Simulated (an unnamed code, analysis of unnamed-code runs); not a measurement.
## V_Cu (site 1) in monolayer Cu2SO4: energy, spin and levels

Question: what does V_Cu (site 1) cost in monolayer Cu2SO4, which spin state does it take, and where do its states lie against the vacuum level? Model: a cell of 42 host atoms with 1 Cu taken out, with vacuum above and below.

Program: the unnamed code. Level of theory: plane-wave PAW DFT, PBEsol; supercells relaxed in a periodic cell with vacuum, the primitive cell and the final single points with the Coulomb interaction cut along the normal. Results are calculated unless marked as measured.

### 1. Starting point

The cell holds 41 atoms: 11 Cu, 6 S and 24 O. Its edges and angles: a = 11.502 Å, b = 13.591 Å, c = 30.000 Å, α = 90.0°, β = 90.0°, γ = 113.2°. It derives from Cu2SO4 (Cu2SO4 monolayer (from Fddd)), repeated 2×3×1. Vacuum lies along c. Nearest the centre at fractional (0.500, 0.500, 0.477): O34 at 1.83 Å, O12 at 1.83 Å, Cu35 at 2.65 Å, Cu29 at 2.65 Å, S10 at 2.96 Å, S30 at 2.96 Å, O13 at 3.11 Å, O31 at 3.11 Å.

Coordinates:

```xyz
41
Lattice="11.5015 -0.0469 0.0000 -5.3020 12.5138 0.0000 0.0000 0.0000 30.0000" Properties=species:S:1:pos:R:3
Cu    0.0000    0.0000   15.6918
Cu   -0.8837    2.0856   14.3082
S     1.9917    2.0739   15.0000
O     1.5447    0.9621   15.8914
O     3.1014    1.6216   14.1086
O     2.4387    3.1857   15.8914
O     0.8820    2.5262   14.1086
Cu   -1.7673    4.1713   15.6918
Cu   -2.6510    6.2569   14.3082
S     0.2244    6.2452   15.0000
O    -0.2226    5.1333   15.8914
O     1.3341    5.7929   14.1086
O     0.6714    7.3570   15.8914
O    -0.8854    6.6974   14.1086
Cu   -3.5347    8.3425   15.6918
Cu   -4.4184   10.4281   14.3082
S    -1.5430   10.4164   15.0000
O    -1.9900    9.3046   15.8914
O    -0.4333    9.9641   14.1086
O    -1.0960   11.5282   15.8914
O    -2.6527   10.8687   14.1086
Cu    5.7508   -0.0235   15.6918
Cu    4.8671    2.0622   14.3082
S     7.7425    2.0504   15.0000
O     7.2955    0.9386   15.8914
O     8.8522    1.5982   14.1086
O     8.1895    3.1623   15.8914
O     6.6327    2.5027   14.1086
Cu    3.9834    4.1478   15.6918
S     5.9751    6.2217   15.0000
O     5.5281    5.1098   15.8914
O     7.0848    5.7694   14.1086
O     6.4221    7.3335   15.8914
O     4.8654    6.6740   14.1086
Cu    2.2161    8.3190   15.6918
Cu    1.3324   10.4047   14.3082
S     4.2078   10.3929   15.0000
O     3.7608    9.2811   15.8914
O     5.3175    9.9407   14.1086
O     4.6548   11.5048   15.8914
O     3.0980   10.8452   14.1086
```

The cell's shortest repeat is 11.5 Å.

### 2. The perfect sheet

One layer is cut from the bulk crystal and relaxed, atoms and in-plane cell, with the Coulomb interaction cut along the normal so that the layer doesn't feel its images.

Input file cell/input.yaml:

```yaml
crystal:
  lattice:
    - [5.903236, 0.0, 0.0]
    - [-1.79691, 4.241023, 0.0]
    - [0.0, 0.0, 25.774454]
  atoms:
    - { symbol: Cu, position: [0.0, 0.0, 0.5301221] }
    - { symbol: Cu, position: [0.0, 0.5, 0.4698779] }
    - { symbol: S, position: [0.5, 0.5, 0.5] }
    - { symbol: O, position: [0.343449, 0.236927, 0.5344227] }
    - { symbol: O, position: [0.656551, 0.393478, 0.4655773] }
    - { symbol: O, position: [0.656551, 0.763073, 0.5344227] }
    - { symbol: O, position: [0.343449, 0.606522, 0.4655773] }
  periodic: [true, true, false]
basis:
  ecutwfc: 420
  xc_grid: 2
hamiltonian:
  xc: pbesol
kpoints:
  mp_grid: { grid: [8, 8, 1] }
scf:
  occupations: { method: fermi_dirac, width: 0.02 }
  max_iter: 80
relax:
  f_tol: 0.005
  max_steps: 60
  cell: {}
output:
  forces: true
checkpoint:
  write: "../cell.run"
  compress: false
  write_wavefunctions: false
  write_every: 100000
```

Started as:

```bash
$ dft run input.yaml --threads 4 --pin off --max-ram 10362MiB --backend cpu --events-out ev --progress --plain --runs-dir out
```

Numbers of over 12 decimals in the logs are rounded to 6 here.

What it wrote:

```text
[... repeated set-up lines and file paths are left out, and long positions are rounded to six places ...]
Warning: crystal.periodic: the lattice vector that does not repeat stood 0.000° off the slab's normal, 25.774 Å along it as the deck builds it. [...]
crystal.periodic: the lattice vector that does not repeat stood 0.000° off the slab's normal, 25.774 Å along it as the deck builds it. [...]
Engine: dft, x86_64-unknown-linux-gnu
Pseudopotentials: kind: paw
Pseudopotential: Cu, paw, valence charge 19, recommended cutoff 420 eV (normal), Cu.paw
Pseudopotential: S, paw, valence charge 6, recommended cutoff 420 eV (normal), S.paw
Pseudopotential: O, paw, valence charge 6, recommended cutoff 420 eV (normal), O.paw
Functional definition: PBEsol
  exchange = pbesol_x
  correlation = pbesol_c
Crystal: 7 atoms, lattice volume = 684.701 Å³
Basis set: ecut = 420 eV, 13403 PW (Γ), exchange–correlation on 80×64×384 points (8 copies of the dense FFT grid, shifted against one another)
Bands: 41, of which v1, the nominal top of the filled ones, is band 34 counted from 1 (33 counted from 0)
Symmetry: 4 space group operations
Space group: C222 (ITA 21), of the structure as read, at distance tolerance 8.8e-5 Å
k-points: 21 of 64
Non-local potential: Cu, projectors of the file, l = 0: 3, l = 1: 2, l = 2: 3, l = 3: 1
Non-local potential: S, projectors of the file, l = 0: 2, l = 1: 2, l = 2: 2
Non-local potential: O, projectors of the file, l = 0: 2, l = 1: 2, l = 2: 1
PAW form: soft (Blöchl's): semilocal exchange-correlation on the pseudo side does not see the compensation charge
PAW frozen core: Cu, regenerated for the run's functional, and the local potential with it (the file was generated under x = pbe(κ = 0.804, μ = 0.219515), c = pbe(β = 0.066725))
PAW frozen core: S, regenerated for the run's functional, and the local potential with it (the file was generated under x = pbe(κ = 0.804, μ = 0.219515), c = pbe(β = 0.066725))
PAW frozen core: O, regenerated for the run's functional, and the local potential with it (the file was generated under x = pbe(κ = 0.804, μ = 0.219515), c = pbe(β = 0.066725))
PAW one-centre angular grid: Cu, 590 points (default); XC on 64 Gauss nodes
PAW one-centre angular grid: S, 110 points (default); XC on 64 Gauss nodes
PAW one-centre angular grid: O, 110 points (default); XC on 64 Gauss nodes
Initial density: superposition of atomic densities (neutral atoms: chi_scale 0, normalization atom), corrected by the library's trained network
Initial wavefunctions: pseudopotential atomic-orbital guess
Functional: x = pbesol(κ = 0.804, μ = 0.123457), c = pbesol(β = 0.046)
[...]
relax step   8: F+E_penalty+E_count = -16301.63062110 eV  Δ(F+E_penalty+E_count) = +7.386e-4 eV  max|allowed force component| = 3.357e-3 eV/Å  Δτ_max = 0.0000 Å  P = -0.023 N/m  Ω = 654.907 Å³  fix = [c, alpha, beta]  reactions: c +0.000 N/m  stress off target by 4.89e-2 N/m on what of the cell is left free  SCF on the basis re-selected at this cell (its energy is not comparable with the rows above)  (7 SCF iters)
basis re-selected at this cell: Δ(F+E_penalty+E_count) = +7.386e-4 eV, ΔP = -0.004 N/m vs the last step (what re-selecting the basis moved, of the pressure what is left beyond the Pulay correction that the steps carried, after the strain that the cell walked [...]
SCF converged after 7 iterations
Free energy (F): -16301.630621 eV
Harris-Foulkes:  -16301.630621 eV  (|F-HF|=2.00e-11)
Internal energy: -16301.630621 eV  (E = F + TS)
E sigma→0 (E₀):  -16301.630621 eV
Fermi energy:    -4.354575 eV
--- Per-component energies (eV) ---
  E_band       = -1987.546357
  E_kinetic    = 1419.426286
  E_local      = -115948.767780  (includes V_loc(G=0)·N_el)
  E_nonlocal   = 1022.363789
  E_hartree    = 56640.294958
  E_xc         = -560.153121
  E_vxc        = -684.925330  (∫ρ·V_xc dr)
  E_paw        = -4463.178549  (= ΣΔE_a)
  E_vpaw       = -1076.243350  (= ΣTr[D̂ρ^β])
  E_aug_tail   = 0.010230  (compensation charges beyond the density's cutoff)
  E_ewald      = 45587.758060
  E_core_change = 0.615505  (= ΣΔE_core)
  E_smearing   = -0.000000  (= −TS)
  E_closure    = 0.000000  (closes the sum)
  Σ components = -16301.630621   (vs F -16301.630621, Δ=0.00e0)
--- Forces (eV/Å), atoms counted from 1 ---
  atom   1  Cu    -0.00000000    -0.00000000     0.00335716
  atom   2  Cu    -0.00000000     0.00000000    -0.00335716
  atom   3  S      0.00000000     0.00000000    -0.00000000
  atom   4  O      0.00218855    -0.00038833     0.00008899
  atom   5  O     -0.00124338    -0.00184243    -0.00008899
  atom   6  O     -0.00218855     0.00038833     0.00008899
  atom   7  O      0.00124338     0.00184243    -0.00008899
  max |Σ_I F_I| component: 6.94e-18 eV/Å
--- 2D stress c σ (N/m, compression-positive) ---
       -0.004644       0.018748      -0.000000
        0.018748      -0.040949       0.000000
        0.000000       0.000000       0.000000
  P = ½ c Tr σ = -0.0228 N/m
--- Relaxed structure (6 steps of the walk, 6 accepted, 2 SCFs on fresh bases) ---
  F+E_penalty+E_count = -16301.63062110 eV   max|allowed force component| = 3.357e-3 eV/Å   (the final SCF, on the basis selected at the relaxed cell)
  cell:  # Å, volume = 654.9074 Å³
    - [5.750751, -0.023460, 0.0]
    - [-1.767349, 4.171254, 0]
    - [0.0, 0, 27.348905]
  atoms:
    - { symbol: Cu, position: [0, -1.1686690921760243e-19, 0.496510] }
    - { symbol: Cu, position: [0.0, 0.5, 0.445921] }
    - { symbol: S, position: [0.5, 0.5, 0.471215] }
    - { symbol: O, position: [0.340078, 0.232552, 0.503809] }
    - { symbol: O, position: [0.659922, 0.392474, 0.438622] }
    - { symbol: O, position: [0.659922, 0.767448, 0.503809] }
    - { symbol: O, position: [0.340078, 0.607526, 0.438622] }
```

Run time: 75 s. Hardware: 4 threads of Intel Xeon Platinum 8488C (Sapphire Rapids), shared host; peak memory 1.3 GiB; 4.7 min of CPU time.

The in-plane vectors went from 5.903 and 4.606 Å, as in the bulk, to 5.751 and 4.530 Å; the layer is 1.78 Å thick between its outer atoms.

### 3. Does the sheet stay flat and symmetric?

The defect-free supercell is relaxed from atoms displaced by 0.08 Å at random. A buckling or a charge-density wave of the sheet itself would otherwise be counted to the defect.

Input file pristine.relax/input.yaml:

```yaml
crystal:
  lattice:
    - [11.5015029622, -0.0469201241, 0.0]
    - [-5.302046635, 12.5137627684, 0.0]
    - [0.0, 0.0, 14.0]
  atoms:
    - { symbol: Cu, position: [0.0, 0.0, 0.5494128261] }
    - { symbol: Cu, position: [0.0, 0.1666666667, 0.4505871739] }
    - { symbol: S, position: [0.25, 0.1666666667, 0.5] }
    - { symbol: O, position: [0.1700390103, 0.077517335, 0.5636706172] }
[... 32 atom lines left out ...]
    - { symbol: Cu, position: [0.5, 0.8333333333, 0.4505871739] }
    - { symbol: S, position: [0.75, 0.8333333333, 0.5] }
    - { symbol: O, position: [0.6700390103, 0.7441840017, 0.5636706172] }
    - { symbol: O, position: [0.8299609897, 0.7974913282, 0.4363293828] }
    - { symbol: O, position: [0.8299609897, 0.922482665, 0.5636706172] }
    - { symbol: O, position: [0.6700390103, 0.8691753385, 0.4363293828] }
basis:
  ecutwfc: 420
  xc_grid: 2
hamiltonian:
  xc: pbesol
kpoints:
  mp_grid: { grid: [2, 1, 1] }
scf:
  occupations: { method: fermi_dirac, width: 0.01 }
  max_iter: 80
output:
  forces: true
relax:
  f_tol: 0.015
  max_steps: 100
  random_displacement: { amplitude: 0.08, seed: 4536 }
```

What it wrote:

```text
[...]
Crystal: 42 atoms, lattice volume = 2011.496 Å³
Basis set: ecut = 420 eV, 39273 PW (Γ), exchange–correlation on 160×192×192 points (8 copies of the dense FFT grid, shifted against one another)
Bands: 246, of which v1, the nominal top of the filled ones, is band 204 counted from 1 (203 counted from 0)
Symmetry: 1 space group operations
k-points: 2
[...]
SCF iter   1: F=—  HF=-97805.826168 eV  |F-HF|=—  |Δ(HF+E_count)|=         —  Δρ=6.50e-3  dr2=7.05e-1  ethr=1.77e-3  ⟨swp⟩=8.0  Hψ=2497  notcnv=0  defer=52
[...]
SCF iter   9: F=-97805.654471 eV  HF=-97805.654466 eV  |F-HF|=4.96e-6  |Δ(HF+E_count)|=   6.91e-6  Δρ=1.48e-5  dr2=3.82e-6  ethr=1.38e-9  ⟨swp⟩=3.0  Hψ=1589  notcnv=0
SCF 1 converged in 9 iterations: F = -97805.654471 eV  dr2 = 3.82e-6
[...]
- { symbol: O, position: [0.330247, 0.588225, 0.565092] }
    - { symbol: O, position: [0.170725, 0.536634, 0.437488] }
    - { symbol: Cu, position: [-0.000556, 0.666722, 0.550632] }
    - { symbol: Cu, position: [-0.001010, 0.832338, 0.450170] }
    - { symbol: S, position: [0.249156, 0.833064, 0.500129] }
[...]
- { symbol: Cu, position: [0.499482, 0.000259, 0.548061] }
    - { symbol: Cu, position: [0.500122, 0.166831, 0.448475] }
    - { symbol: S, position: [0.749904, 0.166505, 0.498260] }
[...]
- { symbol: Cu, position: [0.499840, 0.332809, 0.548343] }
    - { symbol: Cu, position: [0.500435, 0.500391, 0.450641] }
    - { symbol: S, position: [0.750089, 0.499858, 0.500384] }
[...]
- { symbol: Cu, position: [0.500154, 0.666371, 0.550605] }
    - { symbol: Cu, position: [0.498896, 0.832242, 0.450766] }
    - { symbol: S, position: [0.749467, 0.833099, 0.499844] }
    - { symbol: O, position: [0.670149, 0.744579, 0.564362] }
    - { symbol: O, position: [0.828932, 0.796695, 0.436177] }
    - { symbol: O, position: [0.829852, 0.922938, 0.562687] }
    - { symbol: O, position: [0.668913, 0.868231, 0.436127] }
[key lines of the parts left out:]
SCF converged after 4 iterations
Free energy (F): -97809.781189 eV
Fermi energy:    -1.032671 eV
```

Wall time 1.7 min (4 threads); peak memory 4.4 GiB; 6.4 min of CPU time.

At a 2×1×1 Γ-centred mesh the symmetric supercell lies within 1 meV an atom of the primitive cell's dense mesh.

It returns to the energy of the symmetric cell, so the symmetric sheet is kept as the host.

### 4. Band edges against the vacuum level

With the interaction cut along the normal, the potential far from the sheet is the zero of energy, so band edges and defect states of different cells share one scale, as long as a cell has no dipole along the normal.

Input file host/input.yaml:

```yaml
crystal:
  lattice:
    - [5.7507514811, -0.0234600621, 0.0]
    - [-1.7673488783, 4.1712542561, 0.0]
    - [0.0, 0.0, 30.0]
  atoms:
    - { symbol: Cu, position: [0.0, 0.0, 0.5230593188] }
    - { symbol: Cu, position: [0.0, 0.5, 0.4769406812] }
    - { symbol: S, position: [0.5, 0.5, 0.5] }
    - { symbol: O, position: [0.3400780206, 0.2325520051, 0.5297129547] }
    - { symbol: O, position: [0.6599219794, 0.3924739845, 0.4702870453] }
    - { symbol: O, position: [0.6599219794, 0.7674479949, 0.5297129547] }
    - { symbol: O, position: [0.3400780206, 0.6075260155, 0.4702870453] }
  periodic: [true, true, false]
basis:
  ecutwfc: 420
  xc_grid: 2
hamiltonian:
  xc: pbesol
kpoints:
  mp_grid: { grid: [4, 3, 1] }
  band_path: { path: [VBM, CBM], npoints: 1 }
scf:
  occupations: { method: fixed }
  max_iter: 80
output:
  forces: true
  eigenvalues: true
  write_potential: true
  volumetric_format: npy
```

What it wrote:

```text
[...]
Warning: crystal.symmetry: narrowed to the stabiliser of the k-point mesh — unitary ops 4 → 2; [...]
[...]
Crystal: 7 atoms, lattice volume = 718.392 Å³
Basis set: ecut = 420 eV, 14111 PW (Γ), exchange–correlation on 80×64×432 points (8 copies of the dense FFT grid, shifted against one another)
Bands: 41, of which v1, the nominal top of the filled ones, is band 34 counted from 1 (33 counted from 0)
Symmetry: 2 space group operations
k-points: 7 of 12
[...]
SCF iter   1: F=—  HF=-16301.657543 eV  |F-HF|=—  |Δ(HF+E_count)|=         —  Δρ=4.37e-3  dr2=1.13e-1  ethr=1.77e-3  ⟨swp⟩=7.4  Hψ=1443  notcnv=0  defer=35
[...]
SCF iter   9: F=-16301.630389 eV  HF=-16301.630389 eV  |F-HF|=1.10e-7  |Δ(HF+E_count)|=   1.52e-7  Δρ=2.79e-6  dr2=4.33e-8  ethr=1.47e-10  ⟨swp⟩=40.9  Hψ=3794  notcnv=0
SCF 1 converged in 9 iterations: F = -16301.630389 eV  dr2 = 4.33e-8
[...]
NSCF: frozen V_eff on 20 k-points
[...]
WARN: The output density's exchange-correlation potential varies sharply where the density is thin. Do not read a vacuum level from v_tot or v_xc, or from such a field of the output density. [...]
SCF converged after 9 iterations
Free energy (F): -16301.630389 eV
[...]
Internal energy: -16301.630389 eV  (E = F + TS)
E sigma→0 (E₀):  -16301.630389 eV
Fermi energy:    -5.437456 eV
[...]
--- Forces (eV/Å), atoms counted from 1 ---
  atom   1  Cu     0.00000000     0.00000000     0.00463657
  atom   2  Cu     0.00000000     0.00000000    -0.00448318
  atom   3  S      0.00000000     0.00000000     0.00013348
  atom   4  O      0.00243779     0.00037015     0.00014416
  atom   5  O     -0.00203864    -0.00143759    -0.00027304
  atom   6  O     -0.00243779    -0.00037015     0.00014416
  atom   7  O      0.00203864     0.00143759    -0.00027304
  max |Σ_I F_I| component: 2.91e-5 eV/Å
--- Band table (eV; the first three rows and the last of 7) ---
[...]
[... further k-points left out ...]
  ° read free of the cell's end (the report's vacuum.weakly_bound_levels)
  °? not known for the slab's own: over its row's bound_up_to_ev there, or no deeper under its free states than its continued_xc_part_ev in size
```

Wall time 21 s (4 threads); peak memory 1.2 GiB; 80 s of CPU time.

Reading the cycles: dr2 is the Hartree energy of the density residual (eV), the measure of convergence; HF is the Harris–Foulkes estimate of the energy, which meets the free energy F at convergence.

The band edges were searched for over the zone, on the density of this mesh. The valence top lies 5.44 eV and the conduction bottom 3.28 eV below the vacuum level: a gap of 2.16 eV.

(Part 1 of 3 ends here.)

[Logs are printed without paths, hosts, clocks, repeated set-up lines and the standing remarks that a program may print on its own settings, such as how far it seeks lower states.]

[Hosts, paths, dates, database ids (printed as entryN), source tags and the programs' standing remarks are cut or masked in the printed files.]

[Maps of the electrostatic potential energy from the unnamed code leave out the sawtooth potential of an applied field or a dipole correction, so their vacuum need not be flat.]
